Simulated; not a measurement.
# Simulated STM of Ag(331), part 2 of 3

What would an STM show on Ag(331) at several biases?

Plane-wave DFT, PBE-D3(BJ), built-in PAW (the session's first sound run).

So far, work function, upper face (eV): step 2 (relaxation) 4.28.

**3. Band densities for the images**

This step: plane-wave DFT, PBE-D3(BJ), built-in PAW; Tersoff-Hamann images.

In the Tersoff-Hamann model the current follows the density of the states between the Fermi level and the bias, at the tip's place. That density is a faint tail, so the mesh is dense, empty bands are added and converged tightly, and narrow windows give the spectrum.

input.yaml reads:

```yaml
crystal:
  lattice:
    - [2.89206674, 0.0, 0.0]
    - [-1.44603337, 6.30311332, 0.0]
    - [0.0, 0.0, 25.4447931638]
  atoms:
    - { symbol: Ag, position: [0.05263158, 0.10526316, 0.3340565571] }
    - { symbol: Ag, position: [0.736842105, 0.47368421, 0.3709328777] }
    - { symbol: Ag, position: [0.42105263, 0.84210526, 0.4078091984] }
    - { symbol: Ag, position: [0.1057340403, 0.2114856501, 0.4449416156] }
    - { symbol: Ag, position: [0.7916351262, 0.5827463098, 0.4816247929] }
    - { symbol: Ag, position: [0.4753665298, 0.9502089155, 0.5183936312] }
    - { symbol: Ag, position: [0.1609660756, 0.3209005936, 0.5541417818] }
    - { symbol: Ag, position: [0.8477892249, 0.6944397489, 0.593192508] }
    - { symbol: Ag, position: [0.5284383409, 0.0557343564, 0.6297157627] }
    - { symbol: Ag, position: [0.2125470022, 0.4243083582, 0.6622505742] }
kpoints:
  mp_grid: { grid: [22, 10, 1] }
hamiltonian:
  xc: pbe
  dispersion: d3bj
scf:
  occupations: { method: fermi_dirac, width: 0.05 }
  convergence: { dr2_threshold: 1.0e-09 }
  n_extra_bands: 22
efield:
  axis: 3
  dipole_correction: true
  ramp_position: 0.97
  ramp_width: 0.06
output:
  band_densities:
    - { e_range: [-0.1, 0] }
    - { e_range: [-0.5, 0] }
    - { e_range: [-1.0, 0] }
    - { e_range: [0, 0.1] }
    - { e_range: [0, 0.5] }
    - { e_range: [0, 1.0] }
    - { e_range: [-2.0, -1.8] }
    - { e_range: [-1.8, -1.6] }
    - { e_range: [-1.6, -1.4] }
    - { e_range: [-1.4, -1.2] }
    - { e_range: [-1.2, -1.0] }
    - { e_range: [-1.0, -0.8] }
    - { e_range: [-0.8, -0.6] }
    - { e_range: [-0.6, -0.4] }
    - { e_range: [-0.4, -0.2] }
    - { e_range: [-0.2, 0.0] }
    - { e_range: [0.0, 0.2] }
    - { e_range: [0.2, 0.4] }
    - { e_range: [0.4, 0.6] }
    - { e_range: [0.6, 0.8] }
    - { e_range: [0.8, 1.0] }
    - { e_range: [1.0, 1.2] }
    - { e_range: [1.2, 1.4] }
    - { e_range: [1.4, 1.6] }
    - { e_range: [1.6, 1.8] }
    - { e_range: [1.8, 2.0] }
  band_residual_tolerance: 0.0001
  dos: { projected: true, e_range: [-5, 4] }
  write_potential: true
  write_density: true
  volumetric_format: npy
```

The run is started by

```bash
> dft run input.yaml --threads 4 --pin off --max-ram 6144MiB --backend cpu --events-out ev --progress --plain --runs-dir out
```

Numbers of over 12 decimals in the logs are rounded to 6 here.

Log:

```text
[...]
Crystal: 10 atoms, lattice volume = 463.834 Å³
Basis set: ecut = 420 eV, 9025 PW (Γ)
Bands: 117, of which v1, the nominal top of the filled ones, is band 95 counted from 1 (94 counted from 0)
Symmetry: 1 space group operations
[...]
k-points: 112 of 220 (time reversal used)
[...]
SCF iter   1: F=—  HF=-75907.901695 eV  |F-HF|=—  |Δ(HF+E_count)|=         —  Δρ=9.38e-4  dr2=7.41e-3  ethr=1.77e-3  p=-0.004 e·Å  D=-1.41e-3 V/Å  ΔV_dip=0.04 eV  dr2_dipole=5.76e-5  V_vac-E_F(+/−)=4.18/4.15 eV  ⟨swp⟩=6.7  Hψ=52868  notcnv=0  defer=946
[...]
SCF iter   9: F=-75907.912451 eV  HF=-75907.912451 eV  |F-HF|=4.07e-10  |Δ(HF+E_count)|=  9.17e-10  Δρ=1.91e-7  dr2=1.38e-10  ethr=1.00e-12  p=-0.002 e·Å  D=-8.69e-4 V/Å  ΔV_dip=0.02 eV  dr2_dipole=6.20e-13  V_vac-E_F(+/−)=4.27/4.25 eV  ⟨swp⟩=18.9  Hψ=61663  notcnv=0
SCF 1 converged in 9 iterations: F = -75907.912451 eV  dr2 = 1.38e-10
[...]
WARN: The output density's exchange-correlation potential varies sharply where the density is thin. Do not read a vacuum level from v_tot or v_xc, or from such a field of the output density. On a cell that repeats whose density bears no net charge and no dipole along the vacuum's axis use v_es (v_loc + v_h of the components); under efield.dipole_correction with no amplitude use v_es + v_field, which holds any externa [...]
SCF converged after 9 iterations
Free energy (F): -75907.912451 eV
[...]
Internal energy: -75907.889416 eV  (E = F + TS)
E sigma→0 (E₀):  -75907.900933 eV
Entropy (-TS):   -0.023035 eV (-2.304 meV/atom)
Fermi energy:    3.711156 eV
Dipole field:    D = -0.000868 V/Å  (p = -0.002225 e·Å, saw-weighted, corrected)
Work function:   Φ+ = 4.2745 eV   Φ− = 4.2524 eV
[...]
--- Band table (eV; the first three rows and the last of 112) ---
  k-point 0: bands = [... 91 lower, 0.8608, 0.9874, 1.9795, 2.0622, 2.4239, 2.8502, 3.4797, 4.2429, ... 18 higher]
  k-point 1: bands = [... 91 lower, 0.8688, 0.9601, 1.3419, 2.1022, 2.7082, 2.8607, 3.7655, 4.1813, ... 18 higher]
  k-point 2: bands = [... 91 lower, 0.8365, 0.8855, 1.0643, 1.5225, 2.6906, 3.3494, 3.7577, 4.6051, ... 18 higher]
  k-point 111: bands = [... 91 lower, 3.4849, 3.9946, 4.3074, 4.3125, 5.2030, 5.5284, 5.7954, 6.8485, ... 18 higher]
--- Band densities, each state counted as filled ---
  window                                       electrons  max residual (eV)  cut levels
  e_range: [-0.1, 0]                            0.354545             5.1e-6           0
  e_range: [-0.5, 0]                            1.445455             5.1e-6           0
  e_range: [-1, 0]                              2.763636             5.1e-6           0
  e_range: [0, 0.1]                             0.200000             1.7e-5           0
  e_range: [0, 0.5]                             1.327273             4.4e-5           0
  e_range: [0, 1]                               3.018182             5.0e-5           0
  e_range: [-2, -1.8]                           0.527273             1.4e-6           0
  e_range: [-1.8, -1.6]                         0.500000             1.3e-6           0
  e_range: [-1.6, -1.4]                         0.309091             1.4e-6           0
  e_range: [-1.4, -1.2]                         0.536364             1.4e-6           0
  e_range: [-1.2, -1]                           0.490909             1.3e-6           0
  e_range: [-1, -0.8]                           0.536364             1.2e-6           0
  e_range: [-0.8, -0.6]                         0.454545             1.4e-6           0
  e_range: [-0.6, -0.4]                         0.490909             1.3e-6           0
  e_range: [-0.4, -0.2]                         0.654545             1.3e-6           0
  e_range: [-0.2, 0]                            0.627273             5.1e-6           0
  e_range: [0, 0.2]                             0.581818             2.9e-5           0
  e_range: [0.2, 0.4]                           0.490909             3.1e-5           0
  e_range: [0.4, 0.6]                           0.536364             5.0e-5           0
  e_range: [0.6, 0.8]                           0.690909             4.8e-5           0
  e_range: [0.8, 1]                             0.718182             4.2e-5           0
  e_range: [1, 1.2]                             0.754545             4.8e-5           0
  e_range: [1.2, 1.4]                           0.472727             3.3e-5           0
  e_range: [1.4, 1.6]                           0.772727             3.4e-5           0
  e_range: [1.6, 1.8]                           0.909091             3.4e-5           0
  e_range: [1.8, 2]                             0.509091             3.5e-5           0
```

The job ended after 4.7 min (4 threads of Arm Neoverse V1, shared host; peak memory 5.6 GiB; 19 min of CPU time).

This step gave:

| Item | Value |
| --- | --- |
| energy at zero smearing | -75907.9009 eV |
| work function, upper face | 4.274 eV |
| work function, lower face | 4.252 eV |
| dipole along the normal | -0.002225 e·Å |
| decay constant at -0.1 V | 1.131 Å⁻¹ |
| decay constant at -0.5 V | 1.134 Å⁻¹ |
| decay constant at -1 V | 1.146 Å⁻¹ |
| decay constant at +0.1 V | 1.119 Å⁻¹ |
| decay constant at +0.5 V | 1.118 Å⁻¹ |
| decay constant at +1 V | 0.9933 Å⁻¹ |
| step between the vacuum levels | 0.02209 eV |

Tip height over the top atom over a1 and a2. Constant current at the density 8.778e-05 e/Å^3, sample bias +0.5 V.

Ten even steps from '0' (2.61 Å) to '9' (3.23 Å):
```
22222222222222222222
11111111111111111111
00000000000000000000
00000000000000000000
00000000000000000000
11111111111111111111
22222233332222222222
44444444444444333333
55555566555555555555
67777777777666666666
88888888888877777777
89999999998888888888
99999999999999999999
99999999999999999999
99999999999999999999
99999999999999999999
99999998888888888889
88888888888777888888
77777777777777777777
66666666666666666666
55555555555555555555
33333333333333333333
22222222222222222222
```
Columns: a1 from 0 to 0.95; rows upwards: a2 from 0 to 0.978.

Tip height over the top atom over a1 and a2. Constant current at the density 2.696e-05 e/Å^3, sample bias -0.1 V.

Ten even steps from '_' (2.45 Å) to '@' (3.27 Å):
```
----------------------------------------
::::::::::::::::::::::::::::::::::::::::
........................................
________________________________________
________________________________________
________________________________________
............::::........................
----------------------------------------
==++++++++++++++++++++==================
****************************************
########################################
%%%%%%%%%%%%%%%%%%%%%%%%%%%%%%%%%%%%%%%%
@@@@@@@@@@@@@@@@@@@@@@@@@@@@@@@@@@@@@@@@
@@@@@@@@@@@@@@@@@@@@@@@@@@@@@@@@@@@@@@@@
@@@@@@@@@@@@@@@@@@@@@@@@@@@@@@@@@@@@@@@@
@@@@@@@@@@@@@@@@@@@@@@@@@@@@@@@@@@@@@@@@
@@@@@@@@@@@@@@@@@@@@@@@@@@@@@@@@@@@@@@@@
%%%%%%%%%%%%%%%%%%%%%%%%%%%%%%%%%%%%%%%%
%%%%%%%%%%%%%%%%%%%%%%%%%%%%%%%%%%%%%%%%
########################################
****************************************
++++++++++++++++++++++++++++++++++++++++
========================================
```
Columns: a1 from 0 to 0.95; rows upwards: a2 from 0 to 0.978.

Tip height over the top atom over a1 and a2. Constant current at the density 2.932e-07 e/Å^3, sample bias -0.1 V.

Ten even steps from '_' (4.66 Å) to '@' (5.19 Å):
```
----------------------------------------
::::::::::::::::::::::::::::::::::::::::
........................................
________________________________________
________________________________________
________________________________________
........................................
------------------------------::::::----
========================================
************************++++++++++++++**
########################################
%%%%%%%%%%%%%%%%%%%%%%%%%%%%%%%%%%%%%%%%
@@@@@@@@@@@@@@@@@@@@@@@@@@@@@@@@@@@@@@@@
@@@@@@@@@@@@@@@@@@@@@@@@@@@@@@@@@@@@@@@@
@@@@@@@@@@@@@@@@@@@@@@@@@@@@@@@@@@@@@@@@
@@@@@@@@@@@@@@@@@@@@@@@@@@@@@@@@@@@@@@@@
@@@@@@@@@@@@@@@@@@@@@@@@@@@@@@@@@@@@@@@@
@@@@@@@@@@@@@@@@@@@@@@@@@@@@@@@@@@@@@@@@
%%%%%%%%%%%%%%%%%%%%%%%%%%%%%%%%%%%%%%%%
########################################
****************************************
++++++++++++++++++++++++++++++++++++++++
========================================
```
Columns: a1 from 0 to 0.95; rows upwards: a2 from 0 to 0.978.

Tip height over the top atom over a1 and a2. Constant current at the density 1.814e-04 e/Å^3, sample bias -1 V.

Ten even steps from '_' (2.51 Å) to '@' (3.27 Å):
```
........................................
______________..........________________
________________________________________
________________________________________
________________________________________
............::::::::....................
----------------------------------------
========++++++++++++++==================
****************************************
########################################
%%%%%%%%%%%%%%%%%%%%%%%%%%%%%%%%%%%%%%%%
@@@@@@@@@@@@@@@@@@@@@@@@@@@@%%%%@@@@@@@@
@@@@@@@@@@@@@@@@@@@@@@@@@@@@@@@@@@@@@@@@
@@@@@@@@@@@@@@@@@@@@@@@@@@@@@@@@@@@@@@@@
@@@@@@@@@@@@@@@@@@@@@@@@@@@@@@@@@@@@@@@@
@@@@@@@@@@@@@@@@@@@@@@@@@@@@@@@@@@@@@@@@
%%%%%%%%%%%%%%%%%%%%%%%%%%%%%%%%%%%%%%%%
%%%%%%%%%%##############################
##########******************************
++++++++++++++++++++++++++++++++++++++++
========================================
----------------------------------------
::::::::::::::::::::::::::::::::::::::::
```
Columns: a1 from 0 to 0.95; rows upwards: a2 from 0 to 0.978.

Density over a1 and a2. Constant height 5 Å over the top atom, sample bias +0.5 V.

Ten even steps from '0' (0.63 × 1e-6 e/Å³) to '9' (1.41 × 1e-6 e/Å³):
```
11111111111111111111
00000000000000000000
00000000000000000000
00000000000000000000
00000000000000000000
00000000000000000000
11111111111111111111
22222222222222222222
33333333333333333333
55555555555555555555
66666666666666666666
77788888877777777777
89999999998888888888
99999999999999999999
99999999999999999999
99999999999999999999
99999999999999999999
88888888888888888888
77777777777777777777
55555555555555555555
44444444444444444444
33333333333333333333
22222222222222222222
```
Columns: a1 from 0 to 0.95; rows upwards: a2 from 0 to 0.978.

Local density of states 4 A over the top atom against energy, zero at the Fermi level; values in e/(Å³ eV):

| energy (eV) | mean over the cell | over Ag (atom 10) |
| --- | --- | --- |
| -1.90 | 2.4e-6 | 4.2e-6 |
| -1.70 | 3.7e-6 | 6.0e-6 |
| -1.50 | 3.3e-6 | 5.7e-6 |
| -1.30 | 6.0e-6 | 1.0e-5 |
| -1.10 | 1.0e-5 | 1.8e-5 |
| -0.90 | 1.9e-5 | 3.3e-5 |
| -0.70 | 8.9e-6 | 1.6e-5 |
| -0.50 | 1.8e-5 | 2.8e-5 |
| -0.30 | 2.6e-5 | 4.1e-5 |
| -0.10 | 2.3e-5 | 3.6e-5 |
| -0.05 | 2.9e-5 | 4.6e-5 |
| 0.05 | 1.6e-5 | 2.4e-5 |
| 0.10 | 2.2e-5 | 3.3e-5 |
| 0.30 | 1.8e-5 | 2.7e-5 |
| 0.50 | 2.4e-5 | 3.7e-5 |
| 0.70 | 3.1e-5 | 4.3e-5 |
| 0.90 | 1.4e-4 | 2.4e-4 |
| 1.10 | 1.8e-4 | 3.1e-4 |
| 1.30 | 9.1e-5 | 1.6e-4 |
| 1.50 | 1.2e-4 | 2.1e-4 |
| 1.70 | 1.1e-4 | 1.9e-4 |
| 1.90 | 9.6e-5 | 1.7e-4 |

States from -0.5 to 0 eV. The planar mean of the window's density by height over the top atom:

| height over the top atom (Å) | planar mean of the window's density (e/Å³) |
| --- | --- |
| 1.50 | 0.00205 |
| 1.75 | 0.00130 |
| 2.00 | 8.0e-4 |
| 2.25 | 4.9e-4 |
| 2.50 | 2.9e-4 |
| 2.75 | 1.7e-4 |
| 3.00 | 1.0e-4 |
| 3.25 | 5.8e-5 |
| 3.50 | 3.3e-5 |
| 3.75 | 1.9e-5 |
| 4.00 | 1.1e-5 |
| 4.25 | 6.1e-6 |
| 4.50 | 3.4e-6 |
| 4.75 | 1.9e-6 |
| 5.00 | 1.1e-6 |
| 5.25 | 6.0e-7 |
| 5.50 | 3.3e-7 |
| 5.75 | 1.9e-7 |
| 6.00 | 1.0e-7 |
| 6.25 | 5.8e-8 |
| 6.50 | 3.2e-8 |
| 6.75 | 1.8e-8 |
| 7.00 | 9.7e-9 |

Projected DOS per atom over height of the atomic layer and energy from the Fermi level. Layers: Ag Ag Ag Ag Ag Ag Ag Ag Ag Ag from below.

Values in states/eV, 22 rows by 10 columns, each cell a mean:
```
0.06 0.08 0.08 0.11 0.09 0.09 0.11 0.08 0.09 0.06
0.08 0.09 0.07 0.08 0.06 0.06 0.08 0.07 0.09 0.09
0.11 0.12 0.10 0.10 0.09 0.09 0.09 0.10 0.12 0.11
0.14 0.15 0.13 0.12 0.14 0.14 0.11 0.13 0.15 0.15
0.14 0.15 0.11 0.12 0.13 0.13 0.12 0.10 0.14 0.13
0.21 0.20 0.17 0.18 0.19 0.19 0.18 0.16 0.19 0.21
0.23 0.16 0.15 0.15 0.16 0.15 0.16 0.15 0.15 0.22
0.31 0.21 0.22 0.19 0.19 0.19 0.19 0.21 0.21 0.30
0.23 0.23 0.20 0.21 0.18 0.18 0.21 0.20 0.23 0.22
0.24 0.22 0.17 0.21 0.17 0.17 0.21 0.18 0.22 0.23
0.29 0.27 0.21 0.27 0.21 0.21 0.27 0.21 0.27 0.28
0.29 0.23 0.20 0.22 0.19 0.19 0.22 0.20 0.23 0.29
0.31 0.22 0.21 0.20 0.19 0.19 0.21 0.21 0.22 0.31
0.22 0.24 0.21 0.19 0.21 0.21 0.19 0.21 0.24 0.22
0.21 0.24 0.21 0.18 0.21 0.21 0.18 0.21 0.24 0.21
0.28 0.30 0.24 0.19 0.24 0.24 0.19 0.24 0.30 0.27
1.51 1.42 1.38 1.28 1.26 1.29 1.32 1.48 1.50 1.65
4.42 4.25 3.48 3.61 3.38 3.33 3.56 3.37 4.13 4.23
4.80 3.67 2.86 2.77 2.64 2.69 2.81 2.82 3.75 4.31
4.40 3.50 3.03 2.37 2.70 2.69 2.46 3.05 3.53 4.26
3.88 3.73 3.33 3.09 3.16 3.09 2.93 3.25 3.59 3.63
2.75 2.98 3.36 2.91 3.33 3.40 3.06 3.09 2.82 2.72
```
Columns: height of the atomic layer (Å) from 8.5 to 16.9 (not evenly spaced); rows upwards: energy from the Fermi level (eV) from -4.97 to 3.92.

Band density in the cb plane at fractional x = 0.106, with atoms of Ag within 0.2 Å of it.

Values in units of 1e-3 Å⁻³, 9 rows by 16 columns, each cell a mean:
```
0.1 0.7 1.5 1.4 1.4 1.3 1.4 1.7 1.7 1.4 1.7 1.4 0.4 0.1 0.0 0.0
0.1 0.3 0.8 1.3 1.3 1.3 1.6 1.7 1.7 1.5 1.5 0.9 0.3 0.0 0.0 0.0
0.0 0.2 0.8 1.4 1.4 1.6 1.7 1.6 1.4 1.6 1.4 0.9 0.3 0.1 0.0 0.0
0.1 0.3 1.2 1.7 1.3 1.5 1.6 1.4 1.3 1.4 1.4 1.5 0.7 0.1 0.0 0.0
0.1 0.5 1.6 1.9 1.3 1.5 1.8 1.6 1.6 1.3 1.4 2.8 1.6 0.3 0.0 0.0
0.1 0.7 1.9 1.8 1.4 1.7 1.5 2.0 6.1 1.5 1.5 4.1 2.1 0.3 0.0 0.0
0.2 1.4 2.1 1.2 1.5 6.8 2.5 1.6 6.0 1.9 1.1 2.0 1.5 0.3 0.0 0.0
0.3 2.0 4.6 2.5 1.3 5.9 2.7 1.5 1.7 1.4 1.7 2.1 0.9 0.2 0.0 0.0
0.2 1.5 3.0 1.9 1.2 1.6 1.5 1.8 1.6 1.2 1.8 1.8 0.6 0.1 0.0 0.0
```
Columns run along c (16.0 Å, from fractional 0.23 to 0.86 of the cell), rows up along b (6.5 Å). Atoms in or near the plane, at fractional coordinates: Ag at (0.33, 0.11), Ag at (0.44, 0.21), Ag at (0.55, 0.32).

Band density in the cb plane at fractional x = 0.106, with atoms of Ag within 0.2 Å of it.

Ten steps, logarithmic in the rise over the least value, from '0' (0.000 Å⁻³) to '9' (0.053 Å⁻³), each cell a mean:
```
01234565555555555555555555555555432110000000
01123455555555555555555555555554432100000000
00122344555566555555555555555554322100000000
00112334455555555555555555555554322100000000
00012234555555555555555556655554332110000000
00012344555555555665555556655555433210000000
00112345555555555665555555555555543211000000
00112345655555555555555555555555654321000000
00123455665555555555555555544566665421000000
01123455555555555555555655444688665431100000
01234455555555555555568876544677665431100000
01234555554455676555579986544555665421100000
11345665544456899755567876544555654321000000
12345666654456899755555555545555554321000000
12356669864455777655555555555555543211000000
12346668864455555555555555555565543210000000
11345666544455555555555555555565443210000000
```
Columns run along c (16.0 Å, from fractional 0.23 to 0.86 of the cell), rows up along b (6.5 Å). Atoms in or near the plane, at fractional coordinates: Ag at (0.33, 0.11), Ag at (0.44, 0.21), Ag at (0.55, 0.32).

[end of part 2 of 3]

[Logs are printed without paths, hosts, clocks, repeated set-up lines and the standing remarks that a program may print on its own settings, such as how far it seeks lower states.]

[Hosts, paths, dates, database ids (printed as entryN), source tags and the programs' standing remarks are cut or masked in the printed files.]
